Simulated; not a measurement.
**linear Pb chain: one bond drawn out**

How fast does the current decay across a gap in a linear Pb chain?

Program: an electronic-structure code. Level of theory: DFT LDA, plane waves, PAW; relaxation of a chain's period, in the first sound run; inputs show where later runs differ. Results are calculated unless marked as measured.

## 1. The structure

The cell holds 1 atom: 1 Pb. Its edges and angles: a = 7.500 Å, b = 7.500 Å, c = 2.716 Å, α = 90.0°, β = 90.0°, γ = 90.0°. Vacuum lies along a and b. The structure's axis is c.

## 2. Relaxation of atoms and period

Band widths follow the bond lengths, so the chain is relaxed first. The atoms and the third cell vector are free; the box across stays fixed as vacuum. Moments are seeded so that a magnetic state can form if it lies lower. A Fermi-Dirac smearing is set since the result may be a metal. The pressure printed is a third of the stress's trace over the whole box, vacuum included; only the stress along the axis is relaxed.

Input file input.yaml:

```yaml
crystal:
  lattice:
    - [7.5, 0.0, 0.0]
    - [0.0, 7.5, 0.0]
    - [0.0, 0.0, 2.7156]
  atoms:
    - { symbol: Pb, position: [0.5, 0.5, 0.0], spin: 0.5 }
magnetization:
  spin_polarized: true
kpoints:
  mp_grid: { grid: [1, 1, 30] }
scf:
  occupations: { method: fermi_dirac, width: 0.05 }
hamiltonian:
  xc: lda
relax:
  cell: { fix: [a, b, alpha, beta, gamma] }
  max_steps: 60
```

Command:

```console
> dft run input.yaml --threads 4 --pin off --max-ram 8192MiB --backend cpu --events-out ev --progress --plain --runs-dir out
```

Numbers of over 12 decimals in the logs are rounded to 6 here.

Output:

```text
Engine: dft, aarch64-unknown-linux-gnu
Pseudopotentials: kind: paw
Pseudopotential: Pb, paw, valence charge 14, recommended cutoff 420 eV (normal), Pb.paw
Functional definition: SPW92
  exchange = slater_x
  correlation = pw_c
Crystal: 1 atoms, lattice volume = 152.752 Å³
Basis set: ecut = 420 eV, 3033 PW (Γ)
Bands: 12, of which v1, the nominal top of the filled ones, is band 7 counted from 1 (6 counted from 0)
Symmetry: 16 space group operations
Space group: P4/mmm (ITA 123), of the structure as read, at distance tolerance 5.3e-5 Å
Magnetic group: BNS 123.339 (UNI 999), of the structure as read, at distance tolerance 5.3e-5 Å
k-points: 16 of 30
Non-local potential: Pb, projectors of the file, l = 0: 2, l = 1: 2, l = 2: 2, l = 3: 2
PAW form: soft (Blöchl's): semilocal exchange-correlation on the pseudo side does not see the compensation charge
PAW frozen core: Pb, regenerated for the run's functional, and the local potential with it (the file was generated under x = pbe(κ = 0.804, μ = 0.219515), c = pbe(β = 0.066725))
PAW one-centre angular grid: Pb, 590 points (default); XC on 64 Gauss nodes
Initial density: superposition of atomic densities (neutral atoms: chi_scale 0, normalization atom)
Starting moments: Σ|m| = 0.5 μB on 1 of 1 site
Initial wavefunctions: pseudopotential atomic-orbital guess
Functional: x = slater, c = lda
iter 1 solved again at ethr=1.15e-3 eV; its pass at ethr=3.10e-3 eV (dr2=1.61e-1 eV) is discarded
SCF iter   1: F=—  HF=-11600.732542 eV  |F-HF|=—  |Δ(HF+E_count)|=         —  Δρ=1.03e-2 (↑1.03e-2 ↓8.36e-3)  dr2=1.63e-1  dr2_m=1.03e-1  M=0.055 μB ∫|m|=0.055 μB  β_m=0.30  ethr=1.15e-3  ⟨swp⟩=1.1  Hψ=3411  notcnv=0
preconditioner: auto → none  [insulator: Δε(μ)=0.195 eV  Ē_g=7.215 eV  σ=0.050 eV  W_gap=0.55  n_scr=12 (ndim 8)  ℏωp=5.0 eV  f_vac=0.596  D(μ)=1.00/eV (n_scr^D=4)  ε∞_Penn≈1.5]
SCF iter   2: F=—  HF=-11600.696633 eV  |F-HF|=—  |Δ(HF+E_count)|=   3.59e-2  Δρ=6.98e-3 (↑6.98e-3 ↓5.96e-3)  dr2=5.53e-2  dr2_m=5.19e-2  M=0.043 μB ∫|m|=0.043 μB  β_m=0.30  ethr=1.15e-3  ⟨swp⟩=1.6  Hψ=410  notcnv=0
SCF iter   3: F=—  HF=-11600.681245 eV  |F-HF|=—  |Δ(HF+E_count)|=   1.54e-2  Δρ=4.50e-3 (↑4.17e-3 ↓4.50e-3)  dr2=6.84e-4  dr2_m=2.60e-2  M=0.034 μB ∫|m|=0.034 μB  β_m=0.30  ethr=3.95e-4  ⟨swp⟩=2.9  Hψ=790  notcnv=0
SCF iter   4: F=—  HF=-11600.684722 eV  |F-HF|=—  |Δ(HF+E_count)|=   3.48e-3  Δρ=3.12e-3 (↑3.01e-3 ↓3.12e-3)  dr2=1.46e-4  dr2_m=1.31e-2  M=0.027 μB ∫|m|=0.027 μB  β_m=0.30  ethr=4.89e-6  ⟨swp⟩=1.8  Hψ=490  notcnv=0  defer=1
SCF iter   5: F=—  HF=-11600.686489 eV  |F-HF|=—  |Δ(HF+E_count)|=   1.77e-3  Δρ=2.17e-3 (↑2.17e-3 ↓2.16e-3)  dr2=2.14e-6  dr2_m=6.57e-3  M=0.022 μB ∫|m|=0.022 μB  β_m=0.30  ethr=1.04e-6  ⟨swp⟩=1.9  Hψ=490  notcnv=0  defer=1
SCF iter   6: F=—  HF=-11600.687347 eV  |F-HF|=—  |Δ(HF+E_count)|=   8.58e-4  Δρ=1.54e-3 (↑1.54e-3 ↓1.54e-3)  dr2=7.99e-8  dr2_m=3.31e-3  M=0.017 μB ∫|m|=0.017 μB  β_m=0.30  ethr=7.14e-10  ⟨swp⟩=3.8  Hψ=1721  notcnv=0
SCF iter   7: F=—  HF=-11600.687795 eV  |F-HF|=—  |Δ(HF+E_count)|=   4.48e-4  Δρ=1.09e-3 (↑1.09e-3 ↓1.09e-3)  dr2=3.07e-8  dr2_m=1.67e-3  M=0.014 μB ∫|m|=0.014 μB  β_m=0.30  ethr=5.71e-10  ⟨swp⟩=5.5  Hψ=1351  notcnv=0
Mixer restart at iter 7: flushing history
spin-set hold released at iteration 7 (site moments contracting): the magnetisation degrees of freedom join the quasi-Newton model from the next iteration; the mixer history was flushed
SCF iter   8: F=—  HF=-11600.688031 eV  |F-HF|=—  |Δ(HF+E_count)|=   2.37e-4  Δρ=7.76e-4 (↑7.76e-4 ↓7.76e-4)  dr2=1.52e-8  dr2_m=8.43e-4  M=0.011 μB ∫|m|=0.011 μB  β_m=0.65  ethr=2.19e-10  ⟨swp⟩=5.3  Hψ=1271  notcnv=0
SCF iter   9: F=—  HF=-11600.688310 eV  |F-HF|=—  |Δ(HF+E_count)|=   2.78e-4  Δρ=3.10e-5 (↑3.10e-5 ↓3.10e-5)  dr2=3.43e-11  dr2_m=1.34e-6  M=0.002 μB ∫|m|=0.002 μB  β_m=0.82  ethr=1.09e-10  ⟨swp⟩=5.7  Hψ=1404  notcnv=0
SCF iter  10: F=—  HF=-11600.688314 eV  |F-HF|=—  |Δ(HF+E_count)|=   4.45e-6  Δρ=1.40e-5 (↑1.40e-5 ↓1.40e-5)  dr2=7.50e-13  dr2_m=2.75e-7  M=0.001 μB ∫|m|=0.001 μB  β_m=0.91  ethr=1.00e-12  ⟨swp⟩=4.9  Hψ=1254  notcnv=0
SCF iter  11: F=—  HF=-11600.688315 eV  |F-HF|=—  |Δ(HF+E_count)|=   1.18e-6  Δρ=2.24e-7 (↑2.09e-7 ↓2.24e-7)  dr2=1.07e-12  dr2_m=6.55e-11  M=0.000 μB ∫|m|=0.000 μB  β_m=0.96  ethr=1.00e-12  ⟨swp⟩=4.9  Hψ=1254  notcnv=0
SCF iter  12: F=-11600.688315 eV  HF=-11600.688315 eV  |F-HF|=5.46e-12  |Δ(HF+E_count)|=  1.98e-10  Δρ=2.67e-8 (↑2.67e-8 ↓1.50e-8)  dr2=8.04e-13  dr2_m=4.24e-13  M=0.000 μB ∫|m|=0.000 μB  ethr=1.00e-12  ⟨swp⟩=2.0  Hψ=714  notcnv=0
WARN: the starting moments were not kept: the SCF closed with an absolute magnetisation of 1.2e-6 μB, where they sum to 0.5 μB in size (1 site). That is at most 0.1 of that sum. Measured as dr2_m measures the in/out step, that magnetisation stands 1.0e-13 eV from none, at or under the dr2_threshold of 1.0e-7 eV: it is no larger than a step whose dr2_m would equal this threshold. The system may hold no moment; this SC [...]
SCF 1 converged in 12 iterations: F = -11600.688315 eV  dr2 = 8.04e-13
  greatest PAW one-centre occupation: 0.979 electrons in one spin orbital (limit 2), on the Pb atom at site 0 (counted from 0), in its partial waves of l = 2
relax step   1: F+E_penalty+E_count = -11600.68831547 eV  Δ(F+E_penalty+E_count) = +0.000e0 eV  max|allowed force component| = 0.000e0 eV/Å  Δτ_max = 0.0000 Å  P = +0.792 GPa  Ω = 152.752 Å³  fix = [a, b, alpha, beta, gamma]  reactions: a +0.275, b +0.275 GPa  (12 SCF iters, dr2 threshold 1.00e-7 eV, accepted)
Crystal: 1 atoms, lattice volume = 157.594 Å³
Basis set: ecut = 420 eV, 3129 PW (Γ)
Initial density: handed on by an earlier stage of this run
Starting moments: Σ|m| = 0.5 μB on 1 of 1 site; this step starts from the density that it was given
Initial wavefunctions: those handed on with the density
iter 1 solved again at ethr=1.49e-5 eV; its pass at ethr=3.10e-3 eV (dr2=2.09e-3 eV) is discarded
SCF iter   1: F=—  HF=-11600.711014 eV  |F-HF|=—  |Δ(HF+E_count)|=         —  Δρ=5.58e-4 (↑4.77e-4 ↓5.58e-4)  dr2=2.48e-3  dr2_m=7.19e-5  M=-0.003 μB ∫|m|=0.003 μB  β_m=0.30  ethr=1.49e-5  ⟨swp⟩=2.2  Hψ=3434  notcnv=0
preconditioner: auto → none  [insulator: Δε(μ)=0.272 eV  Ē_g=17.876 eV  σ=0.050 eV  W_gap=0.74  n_scr=12 (ndim 8)  ℏωp=11.1 eV  f_vac=0.624  D(μ)=1.16/eV (n_scr^D=4)  ε∞_Penn≈1.4]
SCF iter   2: F=—  HF=-11600.710366 eV  |F-HF|=—  |Δ(HF+E_count)|=   6.48e-4  Δρ=3.34e-4 (↑3.00e-4 ↓3.34e-4)  dr2=7.44e-4  dr2_m=3.60e-5  M=-0.002 μB ∫|m|=0.002 μB  β_m=0.49  ethr=1.49e-5  ⟨swp⟩=1.4  Hψ=413  notcnv=0
[...]
SCF iter   2: F=—  HF=-11600.710418 eV  |F-HF|=—  |Δ(HF+E_count)|=   4.38e-7  Δρ=2.45e-5 (↑2.45e-5 ↓1.44e-5)  dr2=9.70e-7  dr2_m=2.09e-7  M=0.000 μB ∫|m|=0.000 μB  β_m=0.50  ethr=2.09e-8  ⟨swp⟩=2.0  Hψ=583  notcnv=0
iter 3 did not close the SCF: its close was put off for a magnetic moment that had not settled (scf_convergence_deferred on its scf_iter line)
SCF iter   3: F=-11600.710418 eV  HF=-11600.710418 eV  |F-HF|=3.33e-8  |Δ(HF+E_count)|=   1.62e-7  Δρ=6.42e-6 (↑6.42e-6 ↓4.42e-6)  dr2=4.72e-8  dr2_m=1.74e-8  M=0.000 μB ∫|m|=0.000 μB  β_m=0.61  ethr=4.22e-10  ⟨swp⟩=3.6  Hψ=1502  notcnv=0
iter 4 did not close the SCF: its close was put off for a magnetic moment that had not settled (scf_convergence_deferred on its scf_iter line)
SCF iter   4: F=-11600.710418 eV  HF=-11600.710418 eV  |F-HF|=4.64e-10  |Δ(HF+E_count)|=   3.67e-8  Δρ=7.55e-7 (↑7.55e-7 ↓5.63e-7)  dr2=6.26e-10  dr2_m=3.89e-10  M=0.000 μB ∫|m|=0.000 μB  β_m=0.66  ethr=3.37e-10  ⟨swp⟩=2.2  Hψ=1257  notcnv=0
iter 5 did not close the SCF: its close was put off for a magnetic moment that had not settled (scf_convergence_deferred on its scf_iter line)
SCF iter   5: F=-11600.710418 eV  HF=-11600.710418 eV  |F-HF|=1.06e-10  |Δ(HF+E_count)|=  6.80e-10  Δρ=2.15e-7 (↑2.15e-7 ↓1.91e-7)  dr2=8.67e-12  dr2_m=5.55e-11  M=0.000 μB ∫|m|=0.000 μB  β_m=0.83  ethr=4.47e-12  ⟨swp⟩=1.2  Hψ=1092  notcnv=0
SCF iter   6: F=-11600.710418 eV  HF=-11600.710418 eV  |F-HF|=5.46e-12  |Δ(HF+E_count)|=  1.56e-10  Δρ=3.82e-8 (↑3.51e-8 ↓3.82e-8)  dr2=5.90e-13  dr2_m=1.78e-12  M=0.000 μB ∫|m|=0.000 μB  ethr=1.00e-12  ⟨swp⟩=1.0  Hψ=1024  notcnv=0
the starting moments were not kept: the SCF closed with an absolute magnetisation of 3.0e-6 μB, where they sum to 0.5 μB in size (1 site). That is at most 0.1 of that sum. Measured as dr2_m measures the in/out step, that magnetisation stands 5.5e-13 eV from none, at or under the dr2_threshold of 5.9e-8 eV: it is no larger than a step whose dr2_m would equal this threshold.
SCF 3 converged in 6 iterations: F = -11600.710418 eV  dr2 = 5.90e-13
relax step   3: F+E_penalty+E_count = -11600.71041799 eV  Δ(F+E_penalty+E_count) = -2.614e-4 eV  max|allowed force component| = 0.000e0 eV/Å  Δτ_max = 0.0000 Å  P = +0.164 GPa  Ω = 157.218 Å³  energy of the carried Pulay correction = -1.035e-4 eV  fix = [a, b, alpha, beta, gamma]  reactions: a +0.275, b +0.275 GPa  (6 SCF iters, dr2 threshold 5.91e-8 eV, accepted)
[...]
relax step   4: F+E_penalty+E_count = -11600.71046251 eV  Δ(F+E_penalty+E_count) = -4.452e-5 eV  max|allowed force component| = 0.000e0 eV/Å  Δτ_max = 0.0000 Å  P = +0.186 GPa  Ω = 156.981 Å³  energy of the carried Pulay correction = -9.816e-5 eV  fix = [a, b, alpha, beta, gamma]  reactions: a +0.275, b +0.275 GPa  (6 SCF iters, dr2 threshold 8.80e-9 eV, accepted)
Initial wavefunctions: pseudopotential atomic-orbital guess (no wavefunctions were taken with the density)
iter 1 solved again at ethr=1.55e-7 eV; its pass at ethr=3.10e-3 eV (dr2=2.18e-5 eV) is discarded
SCF iter   1: F=—  HF=-11600.710557 eV  |F-HF|=—  |Δ(HF+E_count)|=         —  Δρ=1.07e-5 (↑1.07e-5 ↓1.07e-5)  dr2=1.09e-7  dr2_m=1.38e-12  M=0.000 μB ∫|m|=0.000 μB  β_m=0.30  ethr=1.55e-7  ⟨swp⟩=3.6  Hψ=3944  notcnv=0
preconditioner: auto → none  [insulator: Δε(μ)=0.280 eV  Ē_g=17.916 eV  σ=0.050 eV  W_gap=0.75  n_scr=12 (ndim 8)  ℏωp=11.1 eV  f_vac=0.621  D(μ)=1.15/eV (n_scr^D=4)  ε∞_Penn≈1.4]
SCF iter   2: F=—  HF=-11600.710559 eV  |F-HF|=—  |Δ(HF+E_count)|=   2.93e-6  Δρ=7.29e-6 (↑7.29e-6 ↓7.28e-6)  dr2=4.36e-8  dr2_m=8.62e-13  M=0.000 μB ∫|m|=0.000 μB  β_m=0.53  ethr=7.78e-10  ⟨swp⟩=2.2  Hψ=609  notcnv=0
SCF iter   3: F=—  HF=-11600.710563 eV  |F-HF|=—  |Δ(HF+E_count)|=   3.69e-6  Δρ=1.19e-6 (↑1.19e-6 ↓1.19e-6)  dr2=1.02e-9  dr2_m=1.53e-13  M=0.000 μB ∫|m|=0.000 μB  β_m=0.57  ethr=3.11e-10  ⟨swp⟩=2.4  Hψ=612  notcnv=0
SCF iter   4: F=—  HF=-11600.710563 eV  |F-HF|=—  |Δ(HF+E_count)|=   1.07e-7  Δρ=1.16e-7 (↑1.16e-7 ↓1.15e-7)  dr2=1.39e-11  dr2_m=3.77e-14  M=0.000 μB ∫|m|=0.000 μB  β_m=0.62  ethr=7.27e-12  ⟨swp⟩=2.8  Hψ=628  notcnv=0
SCF iter   5: F=-11600.710563 eV  HF=-11600.710563 eV  |F-HF|=3.09e-11  |Δ(HF+E_count)|=  9.84e-10  Δρ=2.26e-8 (↑2.26e-8 ↓2.22e-8)  dr2=5.94e-13  dr2_m=9.90e-15  M=0.000 μB ∫|m|=0.000 μB  ethr=1.00e-12  ⟨swp⟩=5.2  Hψ=1368  notcnv=0
the starting moments were not kept: the SCF closed with an absolute magnetisation of 2.2e-7 μB, where they sum to 0.5 μB in size (1 site). That is at most 0.1 of that sum. Measured as dr2_m measures the in/out step, that magnetisation stands 3.0e-15 eV from none, at or under the dr2_threshold of 1.0e-11 eV: it is no larger than a step whose dr2_m would equal this threshold.
SCF 5 converged in 5 iterations: F = -11600.710563 eV  dr2 = 5.94e-13
relax step   5: F+E_penalty+E_count = -11600.71056326 eV  Δ(F+E_penalty+E_count) = -1.008e-4 eV  max|allowed force component| = 0.000e0 eV/Å  Δτ_max = 0.0000 Å  P = +0.186 GPa  Ω = 156.981 Å³  fix = [a, b, alpha, beta, gamma]  reactions: a +0.275, b +0.275 GPa  stress off target by 7.18e-3 GPa on what of the cell is left free  SCF on the basis re-selected at this cell (its energy is not comparable with the rows above)  (5 SCF iters)
basis re-selected at this cell: Δ(F+E_penalty+E_count) = -1.008e-4 eV, ΔP = +0.000 GPa vs the last step (what re-selecting the basis moved, of the pressure what is left beyond the Pulay correction that the steps carried, after the strain that the cell walked since its last selection, with what the two solves' SCF thresholds leave and, on support functions, any second-order correction that the steps lacked; it is no measure of the basis error at this ecutwfc). This SCF's stress stands 7.18e-3 GPa from its target on what of the cell is left free (relax.cell.stress_tol is 5.00e-2 GPa) and its largest allowed force component is 0.00e0 eV/Å (relax.f_tol is 1.00e-2 eV/Å): [rest of the remark cut]
SCF converged after 5 iterations
Magnetization: 0.0000 μB (7.0000 up, 7.0000 down)
Absolute magnetization: 0.0000 μB (∫|ρ↑−ρ↓|, with the PAW one-centre terms)
Spin contamination: 0.0000 ħ² per cell (⟨S²⟩ above its minimum at these occupations)
Per-site moments (μB) at R_I (Å): [(4.956305752501901e-8, 1.151196)]
Free energy (F): -11600.710563 eV
Harris-Foulkes:  -11600.710563 eV  (|F-HF|=3.09e-11)
Internal energy: -11600.701066 eV  (E = F + TS)
E sigma→0 (E₀):  -11600.705815 eV
Entropy (-TS):   -0.009497 eV (-9.497 meV/atom)
Fermi energy:    -1.474014 eV
--- Per-component energies (eV) ---
  E_band       = -207.805443
  E_kinetic    = 289.896958
  E_local      = -2579.084418  (includes V_loc(G=0)·N_el)
  E_nonlocal   = 353.690012
  E_hartree    = 1098.634353
  E_xc         = -217.563746
  E_vxc        = -131.515228  (∫ρ·V_xc dr)
  E_paw        = -10103.363898  (= ΣΔE_a)
  E_vpaw       = -338.061537  (= ΣTr[D̂ρ^β])
  E_aug_tail   = 0.000046  (compensation charges beyond the density's cutoff)
  E_ewald      = -442.832661
  E_core_change = -0.077714  (= ΣΔE_core)
  E_smearing   = -0.009497  (= −TS)
  E_closure    = 0.000000  (closes the sum)
  Σ components = -11600.710563   (vs F -11600.710563, Δ=0.00e0)
--- Forces (eV/Å), atoms counted from 1 ---
  atom   1  Pb     0.00000000    -0.00000000     0.00000000
  max |Σ_I F_I| component: 1.89e-29 eV/Å
--- Stress (GPa, compression-positive) ---
        0.275465       0.000000      -0.000000
        0.000000       0.275465       0.000000
       -0.000000       0.000000       0.007175
  P = ⅓ Tr σ = 0.1860 GPa (1.860 kbar)
--- Relaxed structure (4 steps of the walk, 4 accepted, 1 SCFs on fresh bases) ---
  F+E_penalty+E_count = -11600.71056326 eV   max|allowed force component| = 0.000e0 eV/Å   (the final SCF, on the basis selected at the relaxed cell)
  cell:  # Å, volume = 156.9813 Å³
    - [7.5, 0, 0]
    - [0, 7.5, 0]
    - [0, 0, 2.790779]
  atoms:
    - { symbol: Pb, position: [0.5, 0.5, 0] }
```

Wall time 5.2 s (4 threads of Arm Neoverse V1, shared host); peak memory 0.38 GiB; 19 s of CPU time.

The steps of the relaxation:

| step | energy less that of the first step (eV) | largest force component (eV/Å) | pressure (GPa) | volume (Å³) |
| --- | --- | --- | --- | --- |
| 1 | 0.0000 | 0.0000 | 0.79 | 152.75 |
| 2 | -0.0218 | 0.0000 | 0.13 | 157.59 |
| 3 | -0.0221 | 0.0000 | 0.16 | 157.22 |
| 4 | -0.0221 | 0.0000 | 0.19 | 156.98 |
| 5* | -0.0222 | 0.0000 | 0.19 | 156.98 |

Relaxation steps marked * repeat the geometry before them on a plane-wave basis chosen anew for their cell, so energy and pressure can jump there.

| cell as run | before | after | change |
| --- | --- | --- | --- |
| c (Å) | 2.716 | 2.791 | +2.8 % |

The relaxed structure:

```cif
data_structure
_symmetry_space_group_name_H-M 'P 1'
_symmetry_Int_Tables_number 1
_cell_length_a 7.5000
_cell_length_b 7.5000
_cell_length_c 2.7908
_cell_angle_alpha 90.000
_cell_angle_beta 90.000
_cell_angle_gamma 90.000
_cell_volume 156.98
loop_
_atom_site_label
_atom_site_type_symbol
_atom_site_fract_x
_atom_site_fract_y
_atom_site_fract_z
_atom_site_occupancy
Pb1 Pb 0.50000 0.50000 0.00000 1
```

Numbers from this step:

```yaml
energy_at_zero_smearing: -11600.7058 eV
cell_length_along_the_wire: 2.791 Å
```

The cell's length comes to 2.791 Å with no moment.

(Continued in part 2 of 4.)

[Logs are printed without paths, hosts, clocks, repeated set-up lines and the standing remarks that a program may print on its own settings, such as how far it seeks lower states.]

[Hosts, paths, dates, database ids (printed as entryN), source tags and the programs' standing remarks are cut or masked in the printed files.]
